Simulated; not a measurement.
## Scatterers in a linear Y chain

Wanted: T(E), conductance and thermopower of the chain with each of a few defects.

Main program and level: unnamed code; DFT PBEsol, plane waves, PAW; relaxation of a chain's period, in the first sound run; inputs show where later runs differ.

**1. The structure**

The cell holds 1 atom: 1 Y. Cell: a = 7.500 Å, b = 7.500 Å, c = 3.534 Å, α = 90.0°, β = 90.0°, γ = 90.0°. Vacuum lies along a and b. The structure's axis is c.

**2. The relaxed wire**

Band widths follow the bond lengths, so the chain is relaxed first. The atoms and the third cell vector are free; the box across stays fixed as vacuum. Moments are seeded so that a magnetic state can form if it lies lower. A Fermi-Dirac smearing is set since the result may be a metal. The pressure printed is a third of the stress's trace over the whole box, vacuum included; only the stress along the axis is relaxed.

The input, input.yaml:

```yaml
crystal:
  lattice:
    - [7.5, 0.0, 0.0]
    - [0.0, 7.5, 0.0]
    - [0.0, 0.0, 3.534]
  atoms:
    - { symbol: "Y", position: [0.5, 0.5, 0.0], spin: 1.0 }
magnetization:
  spin_polarized: true
kpoints:
  mp_grid: { grid: [1, 1, 23] }
scf:
  occupations: { method: fermi_dirac, width: 0.05 }
hamiltonian:
  xc: pbesol
relax:
  cell: { fix: [a, b, alpha, beta, gamma] }
  max_steps: 60
```

Command:

```
> dft run input.yaml --threads 4 --pin off --max-ram 8192MiB --backend cpu --events-out ev --progress --plain --runs-dir out
```

Numbers of over 12 decimals in the logs are rounded to 6 here.

Log:

```text
Engine: dft, x86_64-unknown-linux-gnu
Pseudopotentials: kind: paw
Pseudopotential: Y, paw, valence charge 11, recommended cutoff 420 eV (normal), Y.paw
Functional definition: PBEsol
  exchange = pbesol_x
  correlation = pbesol_c
Crystal: 1 atoms, lattice volume = 198.787 Å³
Basis set: ecut = 420 eV, 3891 PW (Γ), exchange–correlation on 108×108×48 points (8 copies of the dense FFT grid, shifted against one another)
Bands: 10, of which v1, the nominal top of the filled ones, is band 6 counted from 1 (5 counted from 0)
Symmetry: 16 space group operations
Space group: P4/mmm (ITA 123), of the structure as read, at distance tolerance 5.8e-5 Å
Magnetic group: BNS 123.339 (UNI 999), of the structure as read, at distance tolerance 5.8e-5 Å
k-points: 12 of 23
Non-local potential: Y, projectors of the file, l = 0: 3, l = 1: 2, l = 2: 2, l = 3: 1
PAW form: soft (Blöchl's): semilocal exchange-correlation on the pseudo side does not see the compensation charge
PAW frozen core: Y, regenerated for the run's functional, and the local potential with it (the file was generated under x = pbe(κ = 0.804, μ = 0.219515), c = pbe(β = 0.066725))
PAW one-centre angular grid: Y, 590 points (default); XC on 64 Gauss nodes
Initial density: superposition of atomic densities (neutral atoms: chi_scale 0, normalization atom)
Starting moments: Σ|m| = 1 μB on 1 of 1 site
Initial wavefunctions: pseudopotential atomic-orbital guess
Functional: x = pbesol(κ = 0.804, μ = 0.123457), c = pbesol(β = 0.046)
SCF iter   1: F=—  HF=-3791.922392 eV  |F-HF|=—  |Δ(HF+E_count)|=         —  Δρ=9.42e-3 (↑9.42e-3 ↓4.56e-3)  dr2=8.82e-1  dr2_m=1.94e-2  M=1.224 μB ∫|m|=1.224 μB  β_m=0.30  ethr=3.10e-3  ⟨swp⟩=4.0  Hψ=1316  notcnv=0
Mixer restart at iter 1: flushing history
preconditioner: auto → LDOS  [metal: Δε(μ)=0.076 eV  Ē_g=1.922 eV  σ=0.050 eV  W_gap=0.36  n_scr=12 (ndim 8)  ℏωp=4.6 eV  f_vac=0.454  D(μ)=3.83/eV (n_scr^D=14)]
spin=Collinear: LDOS preconditioning applied to the charge; magnetization (m = ρ↑ − ρ↓) channel mixes plain (no charge-response kernel on spin).
SCF iter   2: F=—  HF=-3791.872540 eV  |F-HF|=—  |Δ(HF+E_count)|=   4.99e-2  Δρ=7.10e-3 (↑7.10e-3 ↓3.24e-3)  dr2=4.98e-1  dr2_m=1.31e-2  M=1.313 μB ∫|m|=1.313 μB  β_m=0.65  ethr=3.10e-3  ⟨swp⟩=1.3  Hψ=445  notcnv=0
SCF iter   3: F=—  HF=-3791.823100 eV  |F-HF|=—  |Δ(HF+E_count)|=   4.94e-2  Δρ=1.90e-3 (↑1.90e-3 ↓1.78e-3)  dr2=1.67e-2  dr2_m=8.44e-4  M=1.531 μB ∫|m|=1.531 μB  β_m=0.82  ethr=3.10e-3  ⟨swp⟩=2.7  Hψ=415  notcnv=0
SCF iter   4: F=—  HF=-3791.850512 eV  |F-HF|=—  |Δ(HF+E_count)|=         —  Δρ=5.00e-4 (↑4.20e-4 ↓5.00e-4)  dr2=3.34e-3  dr2_m=1.17e-5  M=1.540 μB ∫|m|=1.540 μB  β_m=0.82  ethr=1.52e-4  ⟨swp⟩=2.1  Hψ=428  notcnv=0
Mixer restart at iter 4: flushing history
SCF iter   5: F=—  HF=-3791.850426 eV  |F-HF|=—  |Δ(HF+E_count)|=   8.67e-5  Δρ=2.11e-4 (↑1.80e-4 ↓2.11e-4)  dr2=3.55e-4  dr2_m=1.11e-5  M=1.538 μB ∫|m|=1.538 μB  β_m=0.91  ethr=3.04e-5  ⟨swp⟩=2.8  Hψ=387  notcnv=0
SCF iter   6: F=—  HF=-3791.850762 eV  |F-HF|=—  |Δ(HF+E_count)|=   3.37e-4  Δρ=9.39e-5 (↑4.79e-5 ↓9.39e-5)  dr2=6.76e-5  dr2_m=3.25e-6  M=1.536 μB ∫|m|=1.536 μB  β_m=0.96  ethr=3.23e-6  ⟨swp⟩=2.1  Hψ=283  notcnv=0
SCF iter   7: F=—  HF=-3791.850820 eV  |F-HF|=—  |Δ(HF+E_count)|=   5.76e-5  Δρ=2.43e-5 (↑2.43e-5 ↓1.84e-5)  dr2=1.55e-6  dr2_m=6.69e-7  M=1.536 μB ∫|m|=1.536 μB  β_m=0.98  ethr=6.14e-7  ⟨swp⟩=2.2  Hψ=322  notcnv=0
SCF iter   8: F=—  HF=-3791.850826 eV  |F-HF|=—  |Δ(HF+E_count)|=   6.36e-6  Δρ=8.30e-6 (↑8.30e-6 ↓5.92e-6)  dr2=1.53e-7  dr2_m=6.84e-8  M=1.536 μB ∫|m|=1.536 μB  β_m=0.99  ethr=1.41e-8  ⟨swp⟩=2.2  Hψ=403  notcnv=0
SCF iter   9: F=—  HF=-3791.850827 eV  |F-HF|=—  |Δ(HF+E_count)|=   6.86e-7  Δρ=1.78e-6 (↑1.78e-6 ↓1.16e-6)  dr2=1.44e-8  dr2_m=9.35e-10  M=1.537 μB ∫|m|=1.537 μB  β_m=0.95  ethr=1.39e-9  ⟨swp⟩=2.2  Hψ=407  notcnv=0
SCF iter  10: F=-3791.850827 eV  HF=-3791.850827 eV  |F-HF|=1.97e-9  |Δ(HF+E_count)|=   7.46e-9  Δρ=4.08e-7 (↑4.08e-7 ↓3.37e-7)  dr2=1.22e-9  dr2_m=7.72e-11  M=1.537 μB ∫|m|=1.537 μB  ethr=1.31e-10  ⟨swp⟩=1.8  Hψ=809  notcnv=0
SCF 1 converged in 10 iterations: F = -3791.850827 eV  dr2 = 1.22e-9
  greatest PAW one-centre occupation: 0.993 electrons in one spin orbital (limit 2), on the Y atom at site 0 (counted from 0), in its partial waves of l = 0
relax step   1: F+E_penalty+E_count = -3791.85082692 eV  Δ(F+E_penalty+E_count) = +0.000e0 eV  max|allowed force component| = 0.000e0 eV/Å  Δτ_max = 0.0000 Å  P = -0.937 GPa  Ω = 198.787 Å³  fix = [a, b, alpha, beta, gamma]  reactions: a -0.516, b -0.516 GPa  (10 SCF iters, dr2 threshold 1.00e-7 eV, accepted)
Crystal: 1 atoms, lattice volume = 193.211 Å³
Basis set: ecut = 420 eV, 3787 PW (Γ), exchange–correlation on 108×108×48 points (8 copies of the dense FFT grid, shifted against one another)
Initial density: handed on by an earlier stage of this run
Starting moments: Σ|m| = 1 μB on 1 of 1 site; this step starts from the density that it was given
Initial wavefunctions: those handed on with the density
iter 1 solved again at ethr=4.46e-5 eV; its pass at ethr=3.10e-3 eV (dr2=4.91e-3 eV) is discarded
SCF iter   1: F=—  HF=-3791.905923 eV  |F-HF|=—  |Δ(HF+E_count)|=         —  Δρ=8.02e-4 (↑8.02e-4 ↓3.25e-4)  dr2=5.22e-3  dr2_m=2.47e-4  M=1.542 μB ∫|m|=1.542 μB  β_m=0.30  ethr=4.46e-5  ⟨swp⟩=1.3  Hψ=1734  notcnv=0
preconditioner: auto → LDOS  [metal: Δε(μ)=0.100 eV  Ē_g=1.883 eV  σ=0.050 eV  W_gap=0.46  n_scr=12 (ndim 8)  ℏωp=4.6 eV  f_vac=0.437  D(μ)=2.10/eV (n_scr^D=8)]
spin=Collinear: LDOS preconditioning applied to the charge; magnetization (m = ρ↑ − ρ↓) channel mixes plain (no charge-response kernel on spin).
SCF iter   2: F=—  HF=-3791.907442 eV  |F-HF|=—  |Δ(HF+E_count)|=   1.52e-3  Δρ=6.30e-4 (↑6.30e-4 ↓1.99e-4)  dr2=2.60e-3  dr2_m=1.59e-4  M=1.549 μB ∫|m|=1.549 μB  β_m=0.60  ethr=4.46e-5  ⟨swp⟩=1.1  Hψ=247  notcnv=0
preconditioner: auto → none  [insulator: Δε(μ)=0.112 eV  Ē_g=1.874 eV  σ=0.050 eV  W_gap=0.51  n_scr=12 (ndim 8)  ℏωp=4.6 eV  f_vac=0.438  D(μ)=2.15/eV (n_scr^D=8)  ε∞_Penn≈7.1]
SCF iter   3: F=—  HF=-3791.908431 eV  |F-HF|=—  |Δ(HF+E_count)|=   9.89e-4  Δρ=1.52e-4 (↑1.52e-4 ↓1.07e-4)  dr2=3.52e-5  dr2_m=1.71e-5  M=1.567 μB ∫|m|=1.567 μB  β_m=0.65  ethr=2.37e-5  ⟨swp⟩=2.1  Hψ=284  notcnv=0
SCF iter   4: F=—  HF=-3791.908518 eV  |F-HF|=—  |Δ(HF+E_count)|=   8.67e-5  Δρ=5.58e-5 (↑5.58e-5 ↓4.95e-5)  dr2=3.26e-6  dr2_m=3.58e-6  M=1.571 μB ∫|m|=1.571 μB  β_m=0.78  ethr=3.20e-7  ⟨swp⟩=2.7  Hψ=393  notcnv=0
[...]
SCF iter   6: F=—  HF=-3791.979832 eV  |F-HF|=—  |Δ(HF+E_count)|=   2.81e-6  Δρ=6.35e-6 (↑3.68e-6 ↓6.35e-6)  dr2=3.74e-8  dr2_m=4.10e-8  M=1.672 μB ∫|m|=1.672 μB  β_m=0.94  ethr=9.27e-9  ⟨swp⟩=2.8  Hψ=420  notcnv=0
iter 7 did not close the SCF: its close was put off for a magnetic moment that had not settled (scf_convergence_deferred on its scf_iter line)
SCF iter   7: F=-3791.979832 eV  HF=-3791.979832 eV  |F-HF|=8.96e-9  |Δ(HF+E_count)|=   2.00e-7  Δρ=1.98e-6 (↑1.98e-6 ↓9.51e-7)  dr2=4.72e-9  dr2_m=2.86e-9  M=1.672 μB ∫|m|=1.672 μB  β_m=0.97  ethr=3.40e-10  ⟨swp⟩=2.6  Hψ=867  notcnv=0
SCF iter   8: F=-3791.979832 eV  HF=-3791.979832 eV  |F-HF|=6.11e-10  |Δ(HF+E_count)|=   1.60e-8  Δρ=4.97e-7 (↑3.53e-7 ↓4.97e-7)  dr2=3.45e-10  dr2_m=2.33e-10  M=1.672 μB ∫|m|=1.672 μB  ethr=4.30e-11  ⟨swp⟩=1.5  Hψ=744  notcnv=0
SCF 3 converged in 8 iterations: F = -3791.979832 eV  dr2 = 3.45e-10
relax step   3: F+E_penalty+E_count = -3791.97983246 eV  Δ(F+E_penalty+E_count) = -7.129e-2 eV  max|allowed force component| = 0.000e0 eV/Å  Δτ_max = 0.0000 Å  P = -0.589 GPa  Ω = 183.520 Å³  energy of the carried Pulay correction = +2.798e-5 eV  fix = [a, b, alpha, beta, gamma]  reactions: a -0.530, b -0.530 GPa  (8 SCF iters, dr2 threshold 1.00e-7 eV, accepted)
[...]
relax step   4: F+E_penalty+E_count = -3792.02350987 eV  Δ(F+E_penalty+E_count) = -4.368e-2 eV  max|allowed force component| = 0.000e0 eV/Å  Δτ_max = 0.0000 Å  P = -0.779 GPa  Ω = 175.123 Å³  energy of the carried Pulay correction = +4.447e-5 eV  fix = [a, b, alpha, beta, gamma]  reactions: a -0.533, b -0.533 GPa  (22 SCF iters, dr2 threshold 1.00e-7 eV, accepted)
[...]
relax step   5: F+E_penalty+E_count = -3792.07062530 eV  Δ(F+E_penalty+E_count) = -4.712e-2 eV  max|allowed force component| = 0.000e0 eV/Å  Δτ_max = 0.0000 Å  P = -0.435 GPa  Ω = 165.433 Å³  energy of the carried Pulay correction = +6.459e-5 eV  fix = [a, b, alpha, beta, gamma]  reactions: a -0.578, b -0.578 GPa  (10 SCF iters, dr2 threshold 1.00e-7 eV, accepted)
[...]
relax step   6: F+E_penalty+E_count = -3792.07132640 eV  Δ(F+E_penalty+E_count) = -7.011e-4 eV  max|allowed force component| = 0.000e0 eV/Å  Δτ_max = 0.0000 Å  P = -0.396 GPa  Ω = 164.126 Å³  energy of the carried Pulay correction = +6.739e-5 eV  fix = [a, b, alpha, beta, gamma]  reactions: a -0.581, b -0.581 GPa  (9 SCF iters, dr2 threshold 5.68e-8 eV, accepted)
Basis set: ecut = 420 eV, 3225 PW (Γ), exchange–correlation on 108×108×40 points (8 copies of the dense FFT grid, shifted against one another)
Initial wavefunctions: pseudopotential atomic-orbital guess (no wavefunctions were taken with the density)
iter 1 solved again at ethr=7.20e-8 eV; its pass at ethr=3.10e-3 eV (dr2=7.92e-6 eV) is discarded
SCF iter   1: F=—  HF=-3792.071259 eV  |F-HF|=—  |Δ(HF+E_count)|=         —  Δρ=5.83e-6 (↑5.82e-6 ↓5.83e-6)  dr2=2.81e-8  dr2_m=1.34e-12  M=0.000 μB ∫|m|=0.000 μB  β_m=0.65  ethr=7.20e-8  ⟨swp⟩=4.1  Hψ=2268  notcnv=0
preconditioner: auto → none  [insulator: Δε(μ)=0.261 eV  Ē_g=2.124 eV  σ=0.050 eV  W_gap=0.75  n_scr=12 (ndim 8)  ℏωp=5.0 eV  f_vac=0.468  D(μ)=2.37/eV (n_scr^D=8)  ε∞_Penn≈6.6]
SCF iter   2: F=—  HF=-3792.071261 eV  |F-HF|=—  |Δ(HF+E_count)|=   1.51e-6  Δρ=2.04e-6 (↑2.04e-6 ↓2.04e-6)  dr2=6.68e-9  dr2_m=6.32e-13  M=0.000 μB ∫|m|=0.000 μB  β_m=0.51  ethr=2.55e-10  ⟨swp⟩=2.6  Hψ=380  notcnv=0
SCF iter   3: F=—  HF=-3792.071261 eV  |F-HF|=—  |Δ(HF+E_count)|=   1.54e-8  Δρ=1.04e-6 (↑1.04e-6 ↓1.04e-6)  dr2=7.36e-10  dr2_m=4.13e-13  M=0.000 μB ∫|m|=0.000 μB  β_m=0.61  ethr=6.07e-11  ⟨swp⟩=2.2  Hψ=282  notcnv=0
SCF iter   4: F=—  HF=-3792.071261 eV  |F-HF|=—  |Δ(HF+E_count)|=   5.37e-9  Δρ=9.68e-8 (↑9.68e-8 ↓9.58e-8)  dr2=1.69e-11  dr2_m=1.78e-13  M=0.000 μB ∫|m|=0.000 μB  β_m=0.75  ethr=6.70e-12  ⟨swp⟩=2.4  Hψ=364  notcnv=0
SCF iter   5: F=—  HF=-3792.071261 eV  |F-HF|=—  |Δ(HF+E_count)|=  1.88e-10  Δρ=2.14e-8 (↑2.14e-8 ↓1.51e-8)  dr2=4.29e-12  dr2_m=8.45e-14  M=0.000 μB ∫|m|=0.000 μB  β_m=0.88  ethr=1.00e-12  ⟨swp⟩=1.8  Hψ=265  notcnv=0
SCF iter   6: F=-3792.071261 eV  HF=-3792.071261 eV  |F-HF|=2.27e-12  |Δ(HF+E_count)|=  1.14e-11  Δρ=5.50e-9 (↑3.93e-9 ↓5.50e-9)  dr2=6.27e-14  dr2_m=1.87e-14  M=0.000 μB ∫|m|=0.000 μB  ethr=1.00e-12  ⟨swp⟩=4.0  Hψ=886  notcnv=0
the starting moments were not kept: the SCF closed with an absolute magnetisation of 1.2e-6 μB, where they sum to 1 μB in size (1 site). That is at most 0.1 of that sum. Measured as dr2_m measures the in/out step, that magnetisation stands 1.2e-13 eV from none, at or under the dr2_threshold of 1.0e-11 eV: it is no larger than a step whose dr2_m would equal this threshold.
SCF 7 converged in 6 iterations: F = -3792.071261 eV  dr2 = 6.27e-14
relax step   7: F+E_penalty+E_count = -3792.07126098 eV  Δ(F+E_penalty+E_count) = +6.542e-5 eV  max|allowed force component| = 0.000e0 eV/Å  Δτ_max = 0.0000 Å  P = -0.396 GPa  Ω = 164.126 Å³  fix = [a, b, alpha, beta, gamma]  reactions: a -0.581, b -0.581 GPa  stress off target by 2.47e-2 GPa on what of the cell is left free  SCF on the basis re-selected at this cell (its energy is not comparable with the rows above)  (6 SCF iters)
basis re-selected at this cell: Δ(F+E_penalty+E_count) = +6.542e-5 eV, ΔP = -0.000 GPa vs the last step (what re-selecting the basis moved, of the pressure what is left beyond the Pulay correction that the steps carried, after the strain that the cell walked since its last selection, with what the two solves' SCF thresholds leave and, on support functions, any second-order correction that the steps lacked; it is no measure of the basis error at this ecutwfc). The dense FFT grid was sized anew with the basis: this SCF ran on 54×54×20 points, the steps before it on 54×54×24, so part of this shift can come from that change (see relax.cell in the input reference). [rest of the remark cut]
SCF converged after 6 iterations
Magnetization: 0.0000 μB (5.5000 up, 5.5000 down)
Absolute magnetization: 0.0000 μB (∫|ρ↑−ρ↓|, with the PAW one-centre terms)
Spin contamination: 0.0000 ħ² per cell (⟨S²⟩ above its minimum at these occupations)
Per-site moments (μB) at R_I (Å): [(5.097686138864554e-7, 1.203594)]
Free energy (F): -3792.071261 eV
Harris-Foulkes:  -3792.071261 eV  (|F-HF|=2.27e-12)
Internal energy: -3792.051420 eV  (E = F + TS)
E sigma→0 (E₀):  -3792.061340 eV
Entropy (-TS):   -0.019841 eV (-19.841 meV/atom)
Fermi energy:    -0.484707 eV
--- Per-component energies (eV) ---
  E_band       = -234.143194
  E_kinetic    = 304.834259
  E_local      = -1496.124606  (includes V_loc(G=0)·N_el)
  E_nonlocal   = 53.078124
  E_hartree    = 576.914003
  E_xc         = -169.099065
  E_vxc        = -194.755666  (∫ρ·V_xc dr)
  E_paw        = -2773.743872  (= ΣΔE_a)
  E_vpaw       = -55.003306  (= ΣTr[D̂ρ^β])
  E_aug_tail   = 0.000002  (compensation charges beyond the density's cutoff)
  E_ewald      = -288.059037
  E_core_change = 0.148773  (= ΣΔE_core)
  E_smearing   = -0.019841  (= −TS)
  E_closure    = 0.000000  (closes the sum)
  Σ components = -3792.071261   (vs F -3792.071261, Δ=0.00e0)
--- Forces (eV/Å), atoms counted from 1 ---
  atom   1  Y      0.00000000    -0.00000000     0.00000000
  max |Σ_I F_I| component: 4.42e-29 eV/Å
--- Stress (GPa, compression-positive) ---
       -0.581143       0.000000       0.000000
        0.000000      -0.581143       0.000000
        0.000000       0.000000      -0.024685
  P = ⅓ Tr σ = -0.3957 GPa (-3.957 kbar)
--- Relaxed structure (6 steps of the walk, 6 accepted, 1 SCFs on fresh bases) ---
  F+E_penalty+E_count = -3792.07126098 eV   max|allowed force component| = 0.000e0 eV/Å   (the final SCF, on the basis selected at the relaxed cell)
  cell:  # Å, volume = 164.1265 Å³
    - [7.5, 0.0, 0.0]
    - [0.0, 7.5, 0.0]
    - [0.0, 0.0, 2.917804]
  atoms:
    - { symbol: Y, position: [0.5, 0.5, 0.0] }
```

Run time: 5.8 s. Hardware: 4 threads of Intel Xeon Platinum 8488C (Sapphire Rapids), shared host; peak memory 0.51 GiB.

The steps of the relaxation:

| step | energy less that of the first step (eV) | largest force component (eV/Å) | pressure (GPa) | volume (Å³) |
| --- | --- | --- | --- | --- |
| 1 | 0.0000 | 0.0000 | -0.94 | 198.79 |
| 2 | -0.0577 | 0.0000 | -0.85 | 193.21 |
| 3 | -0.1290 | 0.0000 | -0.59 | 183.52 |
| 4 | -0.1727 | 0.0000 | -0.78 | 175.12 |
| 5 | -0.2198 | 0.0000 | -0.44 | 165.43 |
| 6 | -0.2205 | 0.0000 | -0.40 | 164.13 |
| 7* | -0.2204 | 0.0000 | -0.40 | 164.13 |

Relaxation steps marked * repeat the geometry before them on a plane-wave basis chosen anew for their cell, so energy and pressure can jump there.

| cell as run | before | after | change |
| --- | --- | --- | --- |
| c (Å) | 3.534 | 2.918 | -17.4 % |

Final coordinates:

```xyz
1
Lattice="7.5000 0.0000 0.0000 0.0000 7.5000 0.0000 0.0000 0.0000 2.9178" Properties=species:S:1:pos:R:3
Y     3.7500    3.7500    0.0000
```

Numbers from this step:

```yaml
energy_at_zero_smearing: -3792.0613 eV
cell_length_along_the_wire: 2.918 Å
```

The cell's length comes to 2.918 Å with no moment. That is -17 % against the start, more than a small adjustment.

The cell shrank by 17.4 % in its periodic edges.

[end of part 1 of 5]

[Logs are printed without paths, hosts, clocks, repeated set-up lines and the standing remarks that a program may print on its own settings, such as how far it seeks lower states.]

[Hosts, paths, dates, database ids (printed as entryN), source tags and the programs' standing remarks are cut or masked in the printed files.]
